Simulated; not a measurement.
# KAg (built on the sites of a database entry of CsAu): phonons up a ladder of methods, part 3 of 4

Wanted: the same phonon run on KAg (built on the sites of a database entry of CsAu) at several levels of theory.

DFT PBEsol, scalar-relativistic, plane waves, PAW (the session's first sound run).

So far. Step 8 (Relaxation at the next level, cutoff 420 eV, k-mesh …): The volume is 35.10 Å³/atom, +11.1 % against the base level. Step 9 (Phonons at this level, cutoff 420 eV, level PBE, PAW): The highest optical mode at the zone centre (no LO-TO term) is 92.6 cm⁻¹, -12.7 cm⁻¹ against the base run, at a volume +11.1 % from the base. Acoustic zeros apart, the lowest mode solved is slightly imaginary, 1.8i cm⁻¹, too near zero to call.

The structure was built from a prototype and need not be the compound's stable phase.

## Step 10: Relaxation at the next level, cutoff 960 eV, k-mesh 10×10×10

BLYP is a GGA built for molecules and tends to give solids large cells. Norm-conserving potentials are used, which need a higher cutoff. The cell is relaxed at this level first, starting from the base cell; the level goes from PBEsol, PAW to BLYP, NC, with a cutoff of 960 eV. More than one thing changes, so a shift can't be laid on one alone.

This step: DFT BLYP, scalar-relativistic, plane waves, norm-conserving pseudopotentials.

The input, input.yaml:

```yaml
crystal:
  lattice:
    - [3.9830817491, 0.0, 0.0]
    - [0.0, 3.9830817491, 0.0]
    - [0.0, 0.0, 3.9830817491]
  atoms:
    - { symbol: K, position: [0.5, 0.5, 0.5] }
    - { symbol: Ag, position: [0.0, 0.0, 0.0] }
kpoints:
  mp_grid: { grid: [10, 10, 10] }
hamiltonian:
  xc: blyp
  pseudopotentials: { kind: nc }
scf:
  occupations: { method: methfessel_paxton, width: 0.2 }
output:
  forces: true
  stress: true
  eigenvalues: true
relax:
  adjacent_minimum: "off"
  f_tol: 0.001
  max_steps: 60
  cell: { stress_tol: 0.01 }
```

Command:

```console
$ dft run input.yaml --threads 8 --pin off --max-ram 14336MiB --backend cpu --events-out ev --progress --plain --runs-dir out
```

Numbers of over 12 decimals in the logs are rounded to 6 here.

Log:

```text
[...]
Crystal: 2 atoms, lattice volume = 63.191 Å³
Basis set: ecut = 960 eV, 4337 PW (Γ), exchange–correlation on 90×90×90 points (8 copies of the dense FFT grid, shifted against one another)
Bands: 18, of which v1, the nominal top of the filled ones, is band 14 counted from 1 (13 counted from 0)
Symmetry: 48 space group operations
[...]
k-points: 56 of 1000
[...]
k-point 55: bands = [... 10 lower, 1.9190, 2.2136, 2.2136, 6.6574, 7.2892, 7.2892, 7.2892, 11.5571]
--- Relaxed structure (7 steps of the walk, 7 accepted, 2 SCFs on fresh bases) ---
[...]
cell:  # Å, volume = 75.8280 Å³
    - [4.232625, 0, 0]
    - [0, 4.232625, 0.0]
    - [0, 0.0, 4.232625]
  atoms:
    - { symbol: K, position: [0.5, 0.5, 0.5] }
    - { symbol: Ag, position: [0, 0, 0] }
[key lines of the parts left out:]
SCF converged after 5 iterations
Free energy (F): -4979.957140 eV
Fermi energy:    5.705027 eV
P = ⅓ Tr σ = -0.0015 GPa (-0.015 kbar)
```

The job ended after 13 s (8 threads of Arm Neoverse V2, shared host; peak memory 0.65 GiB; 97 s of CPU time).

Relaxation path:

| step | energy less that of the first step (eV) | largest force component (eV/Å) | pressure (GPa) | volume (Å³) |
| --- | --- | --- | --- | --- |
| 1 | 0.0000 | 0.0000 | 2.56 | 63.19 |
| 2 | -0.0502 | 0.0000 | 1.45 | 67.27 |
| 3 | -0.0816 | 0.0000 | 0.25 | 73.45 |
| 4 | -0.0828 | 0.0000 | -0.03 | 75.28 |
| 5 | -0.0828 | 0.0000 | 0.00 | 75.06 |
| 6* | -0.0847 | 0.0000 | 0.09 | 75.06 |
| 7 | -0.0849 | 0.0000 | 0.02 | 75.68 |
| 8 | -0.0849 | 0.0000 | 0.00 | 75.83 |
| 9* | -0.0849 | 0.0000 | 0.00 | 75.83 |

Relaxation steps marked * repeat the geometry before them on a plane-wave basis chosen anew for their cell, so energy and pressure can jump there.

Forces are held to the 48 operations that the run works with; a distortion that breaks them can't arise in this run.

```
conventional cell, symmetrised  before  after   change
                         a (Å)   3.983  4.233   +6.3 %
                         b (Å)   3.983  4.233   +6.3 %
                         c (Å)   3.983  4.233   +6.3 %
              volume (Å³/atom)   31.60  37.91  +20.0 %
```

Final coordinates:

```
K Ag
1.0
     4.23263    0.00000    0.00000
     0.00000    4.23263    0.00000
     0.00000    0.00000    4.23263
K Ag
1 1
Direct
  0.50000 0.50000 0.50000
  0.00000 0.00000 0.00000
```

The volume is 37.91 Å³/atom, +20.0 % against the base level.

## Step 11: Phonons at this level, cutoff 960 eV, level BLYP, NC

Phonons at this level's own cell.

input.yaml, the sections that differ from step 10:

```yaml
crystal:
  lattice:
    - [4.2326252234, 0.0, 0.0]
    - [0.0, 4.2326252234, 0.0]
    - [0.0, 0.0, 4.2326252234]
  atoms:
    - { symbol: K, position: [0.5, 0.5, 0.5] }
    - { symbol: Ag, position: [0.0, 0.0, 0.0] }
output:
  eigenvalues: true
phonons:
  method: dfpt
  qmesh: [2, 2, 2]
  temperatures: { t_max: 1000, t_step: 50 }
  qpath:
    path:
      - [[0.0, 0.0, 0.0], [0.0, 0.5, 0.0], [0.5, 0.5, 0.0], [0.0, 0.0, 0.0], [0.5, 0.5, 0.5], [0.0, 0.5, 0.0]]
      - [[0.5, 0.5, 0.5], [0.5, 0.5, 0.0]]
    npoints: 10
# kpoints, hamiltonian, scf: as in step 10
# relax: removed
```

Log:

```text
[...]
Crystal: 2 atoms, lattice volume = 75.828 Å³
Basis set: ecut = 960 eV, 5137 PW (Γ), exchange–correlation on 90×90×90 points (8 copies of the dense FFT grid, shifted against one another)
Bands: 18, of which v1, the nominal top of the filled ones, is band 14 counted from 1 (13 counted from 0)
Symmetry: 48 space group operations
k-points: 56 of 1000
[...]
Γ frequencies (cm⁻¹): 0.00 0.00 0.00 75.90 75.90 75.90
--- Phonons (arbitrary-q DFPT): 4 irreducible q on the 2×2×2 mesh ---
[...]
interpolated dispersion: 62 rows × 6 modes
[...]
zero-point energy: 0.021538 eV/cell   skipped modes (ω ≤ 0): 3   left out of the sums: 1.22e-4 of the cell's modes: C_V's classical limit lies that fraction below 3 k_B per atom; for a crystal, a wire or a layer, F and S can be off by more, and a phonons.interpolated_qmesh denser along its periods is the remedy for the sampling
[key lines of the parts left out:]
SCF converged after 12 iterations
Free energy (F): -4979.957140 eV
Fermi energy:    5.705027 eV
```

Wall time 61 s (8 threads); peak memory 2.1 GiB; 7.8 min of CPU time.

The highest optical mode at the zone centre (no LO-TO term) is 75.9 cm⁻¹, -29.4 cm⁻¹ against the base run, at a volume +20.0 % from the base. Acoustic zeros apart, the lowest mode solved is real, 25.3 cm⁻¹.

## Step 12: Relaxation at the next level, cutoff 1170.09 eV, k-mesh 10×10×10

LDA is the simplest rung. It overbinds, so a smaller cell is to be expected. Norm-conserving potentials are used, which need a higher cutoff. The cell is relaxed at this level first, starting from the base cell; the level goes from PBEsol, PAW to LDA, NC, with a cutoff of 1170 eV. More than one thing changes, so a shift can't be laid on one alone.

This step: DFT LDA, scalar-relativistic, plane waves, norm-conserving pseudopotentials.

The input, input.yaml:

```yaml
crystal:
  lattice:
    - [3.9830817491, 0.0, 0.0]
    - [0.0, 3.9830817491, 0.0]
    - [0.0, 0.0, 3.9830817491]
  atoms:
    - { symbol: K, position: [0.5, 0.5, 0.5] }
    - { symbol: Ag, position: [0.0, 0.0, 0.0] }
kpoints:
  mp_grid: { grid: [10, 10, 10] }
hamiltonian:
  xc: lda
  pseudopotentials: { kind: nc }
scf:
  occupations: { method: methfessel_paxton, width: 0.2 }
output:
  forces: true
  stress: true
  eigenvalues: true
relax:
  adjacent_minimum: "off"
  f_tol: 0.001
  max_steps: 60
  cell: { stress_tol: 0.01 }
```

Log:

```text
[...]
Crystal: 2 atoms, lattice volume = 63.191 Å³
Basis set: ecut = 1170.089609 eV, 5743 PW (Γ)
Bands: 18, of which v1, the nominal top of the filled ones, is band 14 counted from 1 (13 counted from 0)
Symmetry: 48 space group operations
[...]
k-points: 56 of 1000
[...]
k-point 55: bands = [... 10 lower, 3.5297, 3.9982, 3.9982, 8.9151, 8.9151, 8.9151, 9.5767, 14.6830]
--- Relaxed structure (4 steps of the walk, 4 accepted, 1 SCFs on fresh bases) ---
[...]
cell:  # Å, volume = 57.0951 Å³
    - [3.850640, 0, 0]
    - [0, 3.850640, 0.0]
    - [0, 0.0, 3.850640]
  atoms:
    - { symbol: K, position: [0.5, 0.5, 0.5] }
    - { symbol: Ag, position: [0, 0, 0] }
[key lines of the parts left out:]
SCF converged after 6 iterations
Free energy (F): -5031.134239 eV
Fermi energy:    7.529089 eV
P = ⅓ Tr σ = -0.0036 GPa (-0.036 kbar)
```

Wall time 7.9 s (8 threads); peak memory 0.67 GiB.

The steps of the relaxation:

| step | energy less that of the first step (eV) | largest force component (eV/Å) | pressure (GPa) | volume (Å³) |
| --- | --- | --- | --- | --- |
| 1 | 0.0000 | 0.0000 | -1.49 | 63.19 |
| 2 | -0.0183 | 0.0000 | -1.03 | 60.90 |
| 3 | -0.0309 | 0.0000 | 0.26 | 56.35 |
| 4 | -0.0315 | 0.0000 | 0.01 | 57.10 |
| 5* | -0.0313 | 0.0000 | 0.00 | 57.10 |

Relaxation steps marked * repeat the geometry before them on a plane-wave basis chosen anew for their cell, so energy and pressure can jump there.

The run keeps the 48 symmetry operations that it works with, so distortions that break them were not tested.

| conventional cell, symmetrised | before | after | change |
| --- | --- | --- | --- |
| a (Å) | 3.983 | 3.851 | -3.3 % |
| b (Å) | 3.983 | 3.851 | -3.3 % |
| c (Å) | 3.983 | 3.851 | -3.3 % |
| volume (Å³/atom) | 31.60 | 28.55 | -9.6 % |

The relaxed structure:

```cif
data_structure
_symmetry_space_group_name_H-M 'P 1'
_symmetry_Int_Tables_number 1
_cell_length_a 3.8506
_cell_length_b 3.8506
_cell_length_c 3.8506
_cell_angle_alpha 90.000
_cell_angle_beta 90.000
_cell_angle_gamma 90.000
_cell_volume 57.10
loop_
_atom_site_label
_atom_site_type_symbol
_atom_site_fract_x
_atom_site_fract_y
_atom_site_fract_z
_atom_site_occupancy
K1 K 0.50000 0.50000 0.50000 1
Ag2 Ag 0.00000 0.00000 0.00000 1
```

The volume is 28.55 Å³/atom, -9.6 % against the base level.

The cell shrank by 9.6 % in volume.

## Step 13: Phonons at this level, cutoff 1170.09 eV, level LDA, NC

Phonons at this level's own cell.

input.yaml, the sections that differ from step 12:

```yaml
crystal:
  lattice:
    - [3.850640428, 0.0, 0.0]
    - [0.0, 3.850640428, 0.0]
    - [0.0, 0.0, 3.850640428]
  atoms:
    - { symbol: K, position: [0.5, 0.5, 0.5] }
    - { symbol: Ag, position: [0.0, 0.0, 0.0] }
output:
  eigenvalues: true
phonons:
  method: dfpt
  qmesh: [2, 2, 2]
  temperatures: { t_max: 1000, t_step: 50 }
  qpath:
    path:
      - [[0.0, 0.0, 0.0], [0.0, 0.5, 0.0], [0.5, 0.5, 0.0], [0.0, 0.0, 0.0], [0.5, 0.5, 0.5], [0.0, 0.5, 0.0]]
      - [[0.5, 0.5, 0.5], [0.5, 0.5, 0.0]]
    npoints: 10
# kpoints, hamiltonian, scf: as in step 12
# relax: removed
```

Log:

```text
[...]
Crystal: 2 atoms, lattice volume = 57.095 Å³
Basis set: ecut = 1170.089609 eV, 5185 PW (Γ), exchange–correlation on 90×90×90 points (8 copies of the dense FFT grid, shifted against one another)
Bands: 18, of which v1, the nominal top of the filled ones, is band 14 counted from 1 (13 counted from 0)
Symmetry: 48 space group operations
k-points: 56 of 1000
[...]
k-point 55: bands = [... 10 lower, 3.5297, 3.9982, 3.9982, 8.9151, 8.9151, 8.9151, 9.5767, 14.6830]
[...]
ASR residual: 1.295e-4 → 0.000e0 eV/Å²; symmetrization residual: 2.244e-7 eV/Å²
  ASR residual per site (eV/Å²): 9.29e-5 1.30e-4
  Γ frequencies (cm⁻¹): 0.00 0.00 0.00 117.09 117.09 117.09
--- Phonons (arbitrary-q DFPT): 4 irreducible q on the 2×2×2 mesh ---
[...]
interpolated dispersion: 62 rows × 6 modes
[...]
[key lines of the parts left out:]
SCF converged after 10 iterations
Free energy (F): -5031.134239 eV
Fermi energy:    7.529089 eV
```

It took 61 s on 8 threads; peak memory 2 GiB.

The highest optical mode at the zone centre (no LO-TO term) is 117.1 cm⁻¹, +11.8 cm⁻¹ against the base run, at a volume -9.6 % from the base. Acoustic zeros apart, the lowest mode solved is imaginary, 34.1i cm⁻¹, so the energy falls along it.

## Step 14: Relaxation at the next level, cutoff 960 eV, k-mesh 10×10×10 (run 2)

PBE is the common GGA; it tends to give cells a little large. Norm-conserving potentials are used, which need a higher cutoff. The cell is relaxed at this level first, starting from the base cell; the level goes from PBEsol, PAW to PBE, NC, with a cutoff of 960 eV. More than one thing changes, so a shift can't be laid on one alone.

This step: DFT PBE, scalar-relativistic, plane waves, norm-conserving pseudopotentials.

The input, input.yaml:

```yaml
crystal:
  lattice:
    - [3.9830817491, 0.0, 0.0]
    - [0.0, 3.9830817491, 0.0]
    - [0.0, 0.0, 3.9830817491]
  atoms:
    - { symbol: K, position: [0.5, 0.5, 0.5] }
    - { symbol: Ag, position: [0.0, 0.0, 0.0] }
kpoints:
  mp_grid: { grid: [10, 10, 10] }
hamiltonian:
  xc: pbe
  pseudopotentials: { kind: nc }
scf:
  occupations: { method: methfessel_paxton, width: 0.2 }
output:
  forces: true
  stress: true
  eigenvalues: true
relax:
  adjacent_minimum: "off"
  f_tol: 0.001
  max_steps: 60
  cell: { stress_tol: 0.01 }
```

Log:

```text
[...]
Crystal: 2 atoms, lattice volume = 63.191 Å³
Basis set: ecut = 960 eV, 4337 PW (Γ), exchange–correlation on 90×90×90 points (8 copies of the dense FFT grid, shifted against one another)
Bands: 18, of which v1, the nominal top of the filled ones, is band 14 counted from 1 (13 counted from 0)
Symmetry: 48 space group operations
[...]
k-points: 56 of 1000
[...]
k-point 2: bands = [... 10 lower, 2.2851, 2.2851, 2.3161, 2.7912, 8.5811, 10.2291, 11.1461, 11.1461]
  k-point 55: bands = [... 10 lower, 2.1261, 2.4644, 2.4644, 7.3841, 7.5290, 7.5290, 7.5290, 11.9625]
--- Relaxed structure (5 steps of the walk, 5 accepted, 2 SCFs on fresh bases) ---
[...]
cell:  # Å, volume = 70.1759 Å³
    - [4.124735, 0, 0]
    - [0, 4.124735, 0]
    - [0, 0, 4.124735]
  atoms:
    - { symbol: K, position: [0.5, 0.5, 0.5] }
    - { symbol: Ag, position: [0, 0, 0] }
[key lines of the parts left out:]
SCF converged after 6 iterations
Free energy (F): -4983.915191 eV
Fermi energy:    5.987310 eV
P = ⅓ Tr σ = 0.0028 GPa (0.028 kbar)
```

Elapsed: 10 s, on 8 threads; peak memory 0.62 GiB.

The volume is 35.09 Å³/atom, +11.1 % against the base level.

## Step 15: Phonons at this level, cutoff 960 eV, level PBE, NC

Phonons at this level's own cell.

input.yaml, the sections that differ from step 14:

```yaml
crystal:
  lattice:
    - [4.1247354389, 0.0, 0.0]
    - [0.0, 4.1247354389, 0.0]
    - [0.0, 0.0, 4.1247354389]
  atoms:
    - { symbol: K, position: [0.5, 0.5, 0.5] }
    - { symbol: Ag, position: [0.0, 0.0, 0.0] }
output:
  eigenvalues: true
phonons:
  method: dfpt
  qmesh: [2, 2, 2]
  temperatures: { t_max: 1000, t_step: 50 }
  qpath:
    path:
      - [[0.0, 0.0, 0.0], [0.0, 0.5, 0.0], [0.5, 0.5, 0.0], [0.0, 0.0, 0.0], [0.5, 0.5, 0.5], [0.0, 0.5, 0.0]]
      - [[0.5, 0.5, 0.5], [0.5, 0.5, 0.0]]
    npoints: 10
# kpoints, hamiltonian, scf: as in step 14
# relax: removed
```

Log:

```text
[...]
Crystal: 2 atoms, lattice volume = 70.176 Å³
Basis set: ecut = 960 eV, 4729 PW (Γ), exchange–correlation on 90×90×90 points (8 copies of the dense FFT grid, shifted against one another)
Bands: 18, of which v1, the nominal top of the filled ones, is band 14 counted from 1 (13 counted from 0)
Symmetry: 48 space group operations
k-points: 56 of 1000
[...]
k-point 55: bands = [... 10 lower, 2.1261, 2.4644, 2.4644, 7.3841, 7.5290, 7.5290, 7.5290, 11.9625]
[...]
ASR residual: 2.490e-5 → 0.000e0 eV/Å²; symmetrization residual: 9.778e-6 eV/Å²
  ASR residual per site (eV/Å²): 1.62e-5 2.49e-5
  Γ frequencies (cm⁻¹): 0.00 0.00 0.00 92.62 92.62 92.62
--- Phonons (arbitrary-q DFPT): 4 irreducible q on the 2×2×2 mesh ---
[...]
interpolated dispersion: 62 rows × 6 modes
[...]
[key lines of the parts left out:]
SCF converged after 12 iterations
Free energy (F): -4983.915191 eV
Fermi energy:    5.987310 eV
```

It took 59 s on 8 threads; peak memory 2 GiB.

Patterns of degenerate modes are one choice out of their space. The modes at Γ (shares of kinetic energy by element, %):

```csv
mode,frequency (cm⁻¹),symmetry,K %,Ag %
1,0.0,acoustic,27,73
2,0.0,acoustic,27,73
3,0.0,acoustic,27,73
4,92.6,T1u,73,27
5,92.6,T1u,73,27
6,92.6,T1u,73,27
```

The highest optical mode at the zone centre (no LO-TO term) is 92.6 cm⁻¹, -12.7 cm⁻¹ against the base run, at a volume +11.1 % from the base. Acoustic zeros apart, the lowest mode solved is slightly imaginary, 2.6i cm⁻¹, too near zero to call.

## Step 16: Relaxation at the next level, cutoff 420 eV, k-mesh 6×6×6

A screened hybrid mixes in a quarter of short-range exact exchange, which tends to open gaps and stiffen bonds; exact exchange is dear, so it runs on a coarser k mesh. The cell is relaxed at this level first, starting from the base cell; the level goes from PBEsol, PAW to HSE06, PAW, with a 6×6×6 k mesh.

This step: DFT HSE06, scalar-relativistic, plane waves, PAW.

The input, input.yaml:

```yaml
crystal:
  lattice:
    - [3.9830817491, 0.0, 0.0]
    - [0.0, 3.9830817491, 0.0]
    - [0.0, 0.0, 3.9830817491]
  atoms:
    - { symbol: K, position: [0.5, 0.5, 0.5] }
    - { symbol: Ag, position: [0.0, 0.0, 0.0] }
kpoints:
  mp_grid: { grid: [6, 6, 6] }
hamiltonian:
  xc: hse06
scf:
  occupations: { method: methfessel_paxton, width: 0.2 }
output:
  forces: true
  stress: true
  eigenvalues: true
relax:
  adjacent_minimum: "off"
  f_tol: 0.001
  max_steps: 60
  cell: { stress_tol: 0.01 }
```

Log:

```text
[...]
Crystal: 2 atoms, lattice volume = 63.191 Å³
Basis set: ecut = 420 eV, 1237 PW (Γ), exchange–correlation on 54×54×54 points (8 copies of the dense FFT grid, shifted against one another)
Bands: 18, of which v1, the nominal top of the filled ones, is band 14 counted from 1 (13 counted from 0)
Symmetry: 48 space group operations
[...]
k-points: 20 of 216
[...]
k-point 2: bands = [... 10 lower, 0.6583, 0.6583, 0.7232, 2.8866, 6.8520, 10.5677, 11.0921, 11.0921]
  k-point 19: bands = [... 10 lower, 0.5331, 0.8568, 0.8568, 7.3773, 7.5306, 7.5306, 7.5306, 11.8974]
--- Relaxed structure (5 steps of the walk, 5 accepted, 2 SCFs on fresh bases) ---
[...]
cell:  # Å, volume = 71.9172 Å³
    - [4.158572, 0, 0]
    - [0, 4.158572, 0]
    - [0, 0, 4.158572]
  atoms:
    - { symbol: K, position: [0.500000, 0.500000, 0.500000] }
    - { symbol: Ag, position: [0, 0, 0.0] }
[key lines of the parts left out:]
Free energy (F): -9132.207733 eV
Fermi energy:    5.721137 eV
P = ⅓ Tr σ = -0.0013 GPa (-0.013 kbar)
```

Elapsed: 50 s, on 8 threads; peak memory 2.2 GiB; 5.7 min of CPU time.

The volume is 35.96 Å³/atom, +13.8 % against the base level.

[end of part 3 of 4]

[Logs are printed without paths, hosts, clocks, repeated set-up lines and the standing remarks that a program may print on its own settings, such as how far it seeks lower states.]

[Hosts, paths, dates, database ids (printed as entryN), source tags and the programs' standing remarks are cut or masked in the printed files.]
